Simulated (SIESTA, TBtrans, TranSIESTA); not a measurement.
# Green-function transport: 2 layers of W in Cu(100), on the host's in-plane sites (relaxed at zero bias, lead layers held)

A study of how the conductance of 2 layers of W in Cu(100), on the host's in-plane sites (relaxed at zero bias, lead layers held) changes with the level of theory. The current runs along the third cell vector; the first and last atoms are layers of the leads.

Program: SIESTA 5.4.2, TranSIESTA 5.4.2 and TBtrans 5.4.2. Level of theory: PBE, numerical atomic orbitals (DZP), PseudoDojo norm-conserving files converted to PSML; other levels are named step by step, in the first sound run; inputs show where later runs differ. Results are calculated unless marked as measured.

In doubt: a PseudoDojo file used here is known to give poor structures and forces, which bears on pressures, cells, forces and phonons.

## Step 1: Set-up

The cell holds 14 atoms: 12 Cu and 2 W. Cell: a = 2.574 Å, b = 2.574 Å, c = 26.694 Å, α = 90.0°, β = 90.0°, γ = 90.0°. Regions: left electrode layer, 4 atoms (4 Cu); scattering region, 6 atoms (4 Cu and 2 W); right electrode layer, 4 atoms (4 Cu). The structure's axis is c.

Coordinates:

```cif
data_structure
_symmetry_space_group_name_H-M 'P 1'
_symmetry_Int_Tables_number 1
_cell_length_a 2.5739
_cell_length_b 2.5739
_cell_length_c 26.6941
_cell_angle_alpha 90.000
_cell_angle_beta 90.000
_cell_angle_gamma 90.000
_cell_volume 176.84
loop_
_atom_site_label
_atom_site_type_symbol
_atom_site_fract_x
_atom_site_fract_y
_atom_site_fract_z
_atom_site_occupancy
Cu1 Cu 0.00000 0.00000 0.03409 1
Cu2 Cu 0.50000 0.50000 0.10227 1
Cu3 Cu 0.00000 0.00000 0.17045 1
Cu4 Cu 0.50000 0.50000 0.23863 1
Cu5 Cu 0.00000 0.00000 0.30681 1
Cu6 Cu 0.50000 0.50000 0.37499 1
W7 W 0.00000 0.00000 0.45454 1
W8 W 0.50000 0.50000 0.54546 1
Cu9 Cu 0.00000 0.00000 0.62501 1
Cu10 Cu 0.50000 0.50000 0.69319 1
Cu11 Cu 0.00000 0.00000 0.76137 1
Cu12 Cu 0.50000 0.50000 0.82955 1
Cu13 Cu 0.00000 0.00000 0.89773 1
Cu14 Cu 0.50000 0.50000 0.96591 1
```

## Step 2: Relaxing the channel

The cell was put together by a script, and a conductance hangs on how the channel binds, so the channel relaxes first, in a cell of fixed length. The input lists the atoms that are held; the electrode layers are among them, since they must match the electrode run.

File RELAX.fdf:

```
SystemLabel RELAX
NumberOfAtoms 14
NumberOfSpecies 2
%block ChemicalSpeciesLabel
  1 29 Cu
  2 74 W
%endblock ChemicalSpeciesLabel
LatticeConstant 1.0 Ang
%block LatticeVectors
  2.573869 0.000000 0.000000
  0.000000 2.573869 0.000000
  0.000000 0.000000 26.694099
%endblock LatticeVectors
AtomicCoordinatesFormat Ang
%block AtomicCoordinatesAndAtomicSpecies
  0.000000 0.000000 0.910000 1
  1.286934 1.286934 2.730000 1
  0.000000 0.000000 4.550000 1
  1.286934 1.286934 6.370000 1
  0.000000 0.000000 8.190000 1
  1.286934 1.286934 10.010000 1
  0.000000 0.000000 12.133525 2
  1.286934 1.286934 14.560574 2
  0.000000 0.000000 16.684099 1
  1.286934 1.286934 18.504099 1
  0.000000 0.000000 20.324099 1
  1.286934 1.286934 22.144099 1
  0.000000 0.000000 23.964099 1
  1.286934 1.286934 25.784099 1
%endblock AtomicCoordinatesAndAtomicSpecies
XC.Functional GGA
XC.Authors PBE
PAO.BasisSize DZP
PAO.EnergyShift 0.01 Ry
PAO.SplitNorm 0.15
Mesh.Cutoff 250 Ry
ElectronicTemperature 800 K
Spin non-polarized
MaxSCFIterations 70
SCF.MustConverge true
SCF.DM.Tolerance 0.001
SCF.H.Tolerance 0.01 eV
SCF.Mixer.Method Pulay
SCF.Mixer.Weight 0.05
SCF.Mixer.History 10
WriteMullikenPop 1
%block kgrid.MonkhorstPack
  6 0 0 0.0
  0 6 0 0.0
  0 0 2 0.0
%endblock kgrid.MonkhorstPack
Diag.ParallelOverK true
MD.TypeOfRun Broyden
MD.Steps 16
MD.MaxForceTol 0.08 eV/Ang
MD.MaxDispl 0.15 Ang
Geometry.Must.Converge false
WriteForces true
WriteMDXmol true
%block Geometry.Constraints
  atom [1 -- 4]
  atom [11 -- 14]
%endblock Geometry.Constraints
```

The run is started by

```bash
OMP_NUM_THREADS=1 mpirun -n 4 siesta RELAX.fdf > relax.out
```

The program printed:

```text
[set-up: chosen lines alone; mixer, timer, moment and ruler lines and repeats of a warning are left out throughout]
                           *  WELCOME TO SIESTA  *
reinit: Reading from file RELAX.fdf
reinit: System Label: RELAX
Semicore shell(s) with  8 electrons included in the valence for Cu
Semicore shell(s) with  8 electrons included in the valence for W
%block PAO.Basis                 # Define Basis set
# WARNING: This information might be incomplete!
Cu                    5                    # Species label, number of l-shells
 n=3   0   1                         # n, l, Nzeta
   2.152
   1.000
 n=4   0   2                         # n, l, Nzeta
   6.292      4.520
   1.000      1.000
 n=3   1   1                         # n, l, Nzeta
   2.384
   1.000
 n=4   1   1                         # n, l, Nzeta
   6.292
   1.000
 n=3   2   2                         # n, l, Nzeta
   4.057      2.474
   1.000      1.000
W                     5                    # Species label, number of l-shells
 n=5   0   1                         # n, l, Nzeta
   2.777
   1.000
 n=6   0   2                         # n, l, Nzeta
   6.681      4.937
   1.000      1.000
 n=5   1   1                         # n, l, Nzeta
   3.293
   1.000
 n=6   1   1                         # n, l, Nzeta
   6.681
   1.000
 n=5   2   2                         # n, l, Nzeta
   5.647      3.913
   1.000      1.000
%endblock PAO.Basis
siesta: System type = bulk
initatomlists: Number of atoms, orbitals, and projectors:     14   266   280
redata: Spin configuration                          = none
redata: Mesh Cutoff                                 =   250.0000 Ry
redata: Max. number of SCF Iter                     =       70
Total number of electrons:   256.000000
siesta: k-grid: Number of k-points = 46
  [ 1 -- 4 ]
  [ 11 -- 14 ]
                        Begin Broyden opt. move =      0
Attempting to read DM from file... Failed...
InitMesh: MESH = 30 x 30 x 256 = 230400
InitMesh: Mesh cutoff (required, used) =   250.000   254.186 Ry
[...]
iscf     Eharris(eV)        E_KS(eV)     FreeEng(eV)     dDmax    Ef(eV) dHmax(eV)
   scf:    1   -56868.470719   -62991.155576   -62991.715792  3.518279  3.242259485.295047
   scf:    2    91082.304082   -19972.619085   -19972.660810 18.717864  5.729197**********
   scf:    3   -76896.006694   -64279.240797   -64279.324633 19.134289  2.192405389.588528
   scf:    4   -66244.331988   -65911.187381   -65911.376510  1.009185  1.475973 52.098822
   scf:    5   -65446.361883   -65845.319684   -65845.480254  0.835682 -0.144422 85.565423
   scf:    6   -65917.151237   -65882.426564   -65882.543431  0.110600 -0.134506 74.096427
   scf:    7   -65889.241465   -65890.476845   -65890.594851  0.166533 -0.564123 89.821170
   scf:    8   -66006.152834   -65953.604129   -65953.693488  0.230497 -0.869821 68.887846
   scf:    9   -65978.417526   -65966.382105   -65966.467261  0.047043 -0.901434 61.658893
   scf:   10   -66031.440889   -66024.030369   -66024.112793  0.272156 -1.165981  5.903765
   scf:   11   -66022.472374   -66023.982001   -66024.075396  0.031843 -1.207586  8.424225
   scf:   12   -65995.445966   -66016.700262   -66016.795990  0.068818 -1.192485 25.038904
[... 60 or more further cycles, with the geometry moves between them ...]
   scf:   10   -66025.006601   -66025.006696   -66025.106482  0.000511 -1.328107  0.045742
mix: Pulay -- inversion failed, > SVD [rank/size] 4 / 9
   scf:   11   -66025.006687   -66025.006704   -66025.106510  0.000199 -1.328135  0.005207
SCF Convergence by DM+H criterion
max |DM_out - DM_in|         :     0.0001992340
max |H_out - H_in|      (eV) :     0.0052066414
SCF cycle converged after 11 iterations
[...]
siesta: E_KS(eV) =           -66025.0067
[...]
Max    0.106774    constrained
[...]
Begin Broyden opt. move =      6
[...]
InitMesh: MESH = 30 x 30 x 256 = 230400
InitMesh: Mesh cutoff (required, used) =   250.000   254.186 Ry
[...]
iscf     Eharris(eV)        E_KS(eV)     FreeEng(eV)     dDmax    Ef(eV) dHmax(eV)
   scf:    1   -66021.349651   -66023.719275   -66023.818716  0.034084 -1.323914 10.348893
   scf:    2   -24011.263129   -52059.093945   -52059.281022  7.830202  2.664479978.033390
   scf:    3   -66172.244787   -66024.912368   -66025.009846  7.821936 -1.326605  1.956806
   scf:    4   -66025.033022   -66024.999601   -66025.098931  0.002964 -1.327574  0.481660
   scf:    5   -66025.003846   -66025.004093   -66025.103755  0.001203 -1.327632  0.498250
   scf:    6   -66025.006372   -66025.006532   -66025.106343  0.000768 -1.327634  0.190525
   scf:    7   -66025.007140   -66025.007131   -66025.106913  0.001260 -1.327391  0.080328
   scf:    8   -66025.007142   -66025.007297   -66025.107205  0.000541 -1.327396  0.011783
   scf:    9   -66025.007312   -66025.007308   -66025.107210  0.000169 -1.327405  0.017663
   scf:   10   -66025.007323   -66025.007316   -66025.107214  0.000042 -1.327422  0.009417
SCF Convergence by DM+H criterion
max |DM_out - DM_in|         :     0.0000419937
max |H_out - H_in|      (eV) :     0.0094169926
SCF cycle converged after 10 iterations
[...]
siesta: E_KS(eV) =           -66025.0073
[...]
Max    0.066320    constrained
[...]
outcoor: Relaxed atomic coordinates (Ang):
[...]
siesta: Final energy (eV):
siesta:  Band Struct. =   -9304.665733
siesta:       Kinetic =   29482.677270
siesta:       Hartree =   28773.445339
siesta:         Edftu =       0.000000
siesta:       Eso     =       0.000000
siesta:    Ext. field =       0.000000
siesta:         Exch. =   -8067.989216
siesta:         Corr. =    -444.280063
siesta:     Bulk bias =       0.000000
siesta:   Exch.-corr. =   -8512.269279
siesta:  Ion-electron =  -87843.787514
siesta:       Ion-ion =  -27925.073132
siesta:       Ekinion =       0.000000
siesta: D3 dispersion =       0.000000
siesta:         Total =  -66025.007316
siesta:         Fermi =      -1.327422
siesta: Atomic forces (eV/Ang):
siesta:      1   -0.000001   -0.000001   -0.023529
siesta:      2    0.000001    0.000001    0.013717
siesta:      3   -0.000001   -0.000001    0.009266
siesta:      4    0.000001    0.000001    0.083543
siesta:      5   -0.000000   -0.000000   -0.010678
siesta:      6   -0.000000    0.000000    0.066320
siesta:      7   -0.000000   -0.000000   -0.041726
siesta:      8    0.000000    0.000000    0.041624
siesta:      9    0.000000   -0.000000   -0.066119
siesta:     10    0.000001    0.000000    0.010608
siesta:     11   -0.000001   -0.000001   -0.083483
siesta:     12    0.000002    0.000002   -0.009249
siesta:     13   -0.000001   -0.000001   -0.013742
siesta:     14    0.000002    0.000002    0.023473
siesta: ----------------------------------------
siesta:    Tot    0.000003    0.000003    0.000025
[...]
WARNING: BASIS_ENTHALPY and BASIS_HARRIS_ENTHALPY files are deprecated. They will be removed in future releases.
[...]
Mulliken Atomic Populations:
Atom #   charge [q] valence [e]  Species
     1     0.000156   18.999844  Cu
     2     0.000043   18.999957  Cu
     3    -0.004319   19.004319  Cu
     4    -0.000229   19.000229  Cu
     5     0.011089   18.988911  Cu
     6    -0.088682   19.088682  Cu
     7     0.081943   13.918057  W
     8     0.081933   13.918067  W
     9    -0.088667   19.088667  Cu
    10     0.011096   18.988904  Cu
    11    -0.000234   19.000234  Cu
    12    -0.004323   19.004323  Cu
    13     0.000038   18.999962  Cu
    14     0.000154   18.999846  Cu
--------------------
 Total     0.000000
[...]
Job completed
Job completed
```

Wall time 2 min (4 MPI ranks of Arm Neoverse V2, shared host); peak memory 0.9 GiB.

Relaxation path:

| step | energy less that of the first step (eV) |
| --- | --- |
| 1 | 0.0000 |
| 2 | -0.0050 |
| 3 | -0.0173 |
| 4 | -0.0233 |
| 5 | -0.0248 |
| 6 | -0.0265 |

The atoms that moved most (Å):

| atom | dx | dy | dz | length |
| --- | --- | --- | --- | --- |
| Cu9 | 0.000 | 0.000 | -0.071 | 0.071 |
| Cu6 | 0.000 | 0.000 | 0.071 | 0.071 |
| Cu5 | 0.000 | 0.000 | 0.035 | 0.035 |
| Cu10 | 0.000 | 0.000 | -0.035 | 0.035 |
| W8 | 0.000 | 0.000 | -0.012 | 0.012 |
| W7 | 0.000 | 0.000 | 0.011 | 0.011 |

The relaxed structure:

```xyz
14
Lattice="2.5739 0.0000 0.0000 0.0000 2.5739 0.0000 0.0000 0.0000 26.6941" Properties=species:S:1:pos:R:3 pbc="T T T"
Cu    0.0000    0.0000    0.9100
Cu    1.2869    1.2869    2.7300
Cu    0.0000    0.0000    4.5500
Cu    1.2869    1.2869    6.3700
Cu    0.0000    0.0000    8.2248
Cu    1.2869    1.2869   10.0813
W     0.0000    0.0000   12.1450
W     1.2869    1.2869   14.5491
Cu    0.0000    0.0000   16.6127
Cu    1.2869    1.2869   18.4693
Cu    0.0000    0.0000   20.3241
Cu    1.2869    1.2869   22.1441
Cu    0.0000    0.0000   23.9641
Cu    1.2869    1.2869   25.7841
```

Numbers from this step:

```yaml
free_energy: -66025.1072 eV
fermi_energy: -1.327 eV
orbitals: 266
largest_force_component_on_a_free_atom: 0.06632 eV/Å
geometry_steps: 7
```

The path lists 6 of the run's 7 geometries; the energy of the last one is missing from the table. From the first geometry to the last the energy changes by -0.0271 eV.

## Step 3: Bulk run of the lead

This step: PBE, numerical atomic orbitals (DZP), PseudoDojo norm-conserving files converted to PSML; periodic bulk run (SIESTA 5.4.2).

System of this step: principal layer of the lead. Symmetry: Fm-3m, No. 225, cubic system. The conventional cell has a = 3.640 Å, b = 3.640 Å, c = 3.640 Å, α = 90.00°, β = 90.00°, γ = 90.00°. Cu has 12 Cu at 2.57 Å nearest.

The half-infinite leads enter through self-energies, which come from the Hamiltonian of one bulk principal layer. This run also gives the lead's Fermi level, to which the junction is matched.

File ELEC.fdf:

```
SystemLabel ELEC
NumberOfAtoms 4
NumberOfSpecies 2
%block ChemicalSpeciesLabel
  1 29 Cu
  2 74 W
%endblock ChemicalSpeciesLabel
LatticeConstant 1.0 Ang
%block LatticeVectors
  2.573869 0.000000 0.000000
  0.000000 2.573869 0.000000
  0.000000 0.000000 7.280000
%endblock LatticeVectors
AtomicCoordinatesFormat Ang
%block AtomicCoordinatesAndAtomicSpecies
  0.000000 0.000000 0.910000 1
  1.286934 1.286934 2.730000 1
  0.000000 0.000000 4.550000 1
  1.286934 1.286934 6.370000 1
%endblock AtomicCoordinatesAndAtomicSpecies
XC.Functional GGA
XC.Authors PBE
PAO.BasisSize DZP
PAO.EnergyShift 0.01 Ry
PAO.SplitNorm 0.15
Mesh.Cutoff 300 Ry
ElectronicTemperature 300 K
Spin non-polarized
MaxSCFIterations 200
SCF.MustConverge true
SCF.DM.Tolerance 0.0001
SCF.H.Tolerance 0.001 eV
SCF.Mixer.Method Pulay
SCF.Mixer.Weight 0.05
SCF.Mixer.History 10
WriteMullikenPop 1
%block kgrid.MonkhorstPack
  10 0 0 0.0
  0 10 0 0.0
  0 0 14 0.0
%endblock kgrid.MonkhorstPack
Diag.ParallelOverK true
TS.HS.Save true
TS.DE.Save true
```

The run is started by

```bash
OMP_NUM_THREADS=1 mpirun -n 4 siesta ELEC.fdf > dzp.lead.out
```

The program printed:

```text
[set-up: chosen lines alone; mixer, timer, moment and ruler lines and repeats of a warning are left out throughout]
                           *  WELCOME TO SIESTA  *
reinit: Reading from file ELEC.fdf
reinit: System Label: ELEC
Semicore shell(s) with  8 electrons included in the valence for Cu
Semicore shell(s) with  8 electrons included in the valence for W
%block PAO.Basis                 # Define Basis set
# WARNING: This information might be incomplete!
Cu                    5                    # Species label, number of l-shells
 n=3   0   1                         # n, l, Nzeta
   2.152
   1.000
 n=4   0   2                         # n, l, Nzeta
   6.292      4.520
   1.000      1.000
 n=3   1   1                         # n, l, Nzeta
   2.384
   1.000
 n=4   1   1                         # n, l, Nzeta
   6.292
   1.000
 n=3   2   2                         # n, l, Nzeta
   4.057      2.474
   1.000      1.000
W                     5                    # Species label, number of l-shells
 n=5   0   1                         # n, l, Nzeta
   2.777
   1.000
 n=6   0   2                         # n, l, Nzeta
   6.681      4.937
   1.000      1.000
 n=5   1   1                         # n, l, Nzeta
   3.293
   1.000
 n=6   1   1                         # n, l, Nzeta
   6.681
   1.000
 n=5   2   2                         # n, l, Nzeta
   5.647      3.913
   1.000      1.000
%endblock PAO.Basis
siesta: System type = bulk
initatomlists: Number of atoms, orbitals, and projectors:      4    76    72
redata: Spin configuration                          = none
redata: Mesh Cutoff                                 =   300.0000 Ry
redata: Max. number of SCF Iter                     =      200
Total number of electrons:    76.000000
siesta: k-grid: Number of k-points = 760
Attempting to read DM from file... Failed...
InitMesh: MESH = 30 x 30 x 80 = 72000
InitMesh: Mesh cutoff (required, used) =   300.000   333.748 Ry
[...]
iscf     Eharris(eV)        E_KS(eV)     FreeEng(eV)     dDmax    Ef(eV) dHmax(eV)
   scf:    1   -20458.985975   -20577.881684   -20577.889031  1.854233  3.746215 26.729476
   scf:    2   -20609.999254   -20594.457319   -20594.463731  0.359554  2.907721 22.420619
   scf:    3   -20644.184791   -20633.299508   -20633.303288  1.246289 -0.864593  0.222899
   scf:    4   -20633.321980   -20633.315168   -20633.318667  0.021478 -0.843654  0.258541
   scf:    5   -20633.312623   -20633.315397   -20633.318453  0.063152 -1.021908  0.202466
   scf:    6   -20633.315835   -20633.317989   -20633.321315  0.023539 -1.014779  0.039898
   scf:    7   -20633.319214   -20633.318678   -20633.321918  0.012636 -1.051118  0.033907
mix: Pulay -- inversion failed, > SVD [rank/size] 4 / 6
   scf:    8   -20633.318842   -20633.318786   -20633.322004  0.001106 -1.045868  0.001051
   scf:    9   -20633.318790   -20633.318788   -20633.322004  0.000173 -1.046088  0.000132
   scf:   10   -20633.318788   -20633.318788   -20633.322004  0.000010 -1.046105  0.000150
SCF Convergence by DM+H criterion
max |DM_out - DM_in|         :     0.0000101166
max |H_out - H_in|      (eV) :     0.0001496521
SCF cycle converged after 10 iterations
[...]
siesta: E_KS(eV) =           -20633.3188
[...]
Max    0.000013    constrained
[...]
siesta: Final energy (eV):
siesta:  Band Struct. =   -2792.906650
siesta:       Kinetic =    9460.150707
siesta:       Hartree =    6201.591433
siesta:         Edftu =       0.000000
siesta:       Eso     =       0.000000
siesta:    Ext. field =       0.000000
siesta:         Exch. =   -2409.181671
siesta:         Corr. =    -127.742720
siesta:     Bulk bias =       0.000000
siesta:   Exch.-corr. =   -2536.924391
siesta:  Ion-electron =  -22032.935865
siesta:       Ion-ion =  -11725.200672
siesta:       Ekinion =       0.000000
siesta: D3 dispersion =       0.000000
siesta:         Total =  -20633.318788
siesta:         Fermi =      -1.046105
[...]
WARNING: BASIS_ENTHALPY and BASIS_HARRIS_ENTHALPY files are deprecated. They will be removed in future releases.
[...]
Mulliken Atomic Populations:
Atom #   charge [q] valence [e]  Species
     1    -0.000001   19.000001  Cu
     2     0.000001   18.999999  Cu
     3    -0.000001   19.000001  Cu
     4     0.000001   18.999999  Cu
--------------------
 Total     0.000000
[...]
Job completed
Job completed
```

Elapsed: 12 s, on 4 MPI ranks; peak memory 0.69 GiB.

This step gave:

* free energy: -20633.3220 eV
* Fermi energy: -1.046 eV
* orbitals: 76
* largest coupling past the next principal layer: 0 eV

SIESTA lists orbital radii in bohr. The longest on the lead's atoms, 6.29 bohr, is 3.33 Å, so two such orbitals overlap up to 6.66 Å; the nearest atoms of layers two apart are 9.28 Å apart. The projectors of the pseudopotentials let the Hamiltonian reach a little farther than the overlap.

The open system couples each principal layer to its neighbours alone. The stored Hamiltonian has no element past the next layer.

[end of part 1 of 4]

[Logs are printed without paths, hosts, clocks, repeated set-up lines and the standing remarks that a program may print on its own settings, such as how far it seeks lower states.]

[Hosts, paths, dates, database ids (printed as entryN), source tags and the programs' standing remarks are cut or masked in the printed files.]

[The hand estimate by Mott's formula is printed only where it lies within 25 % of the full integral.]
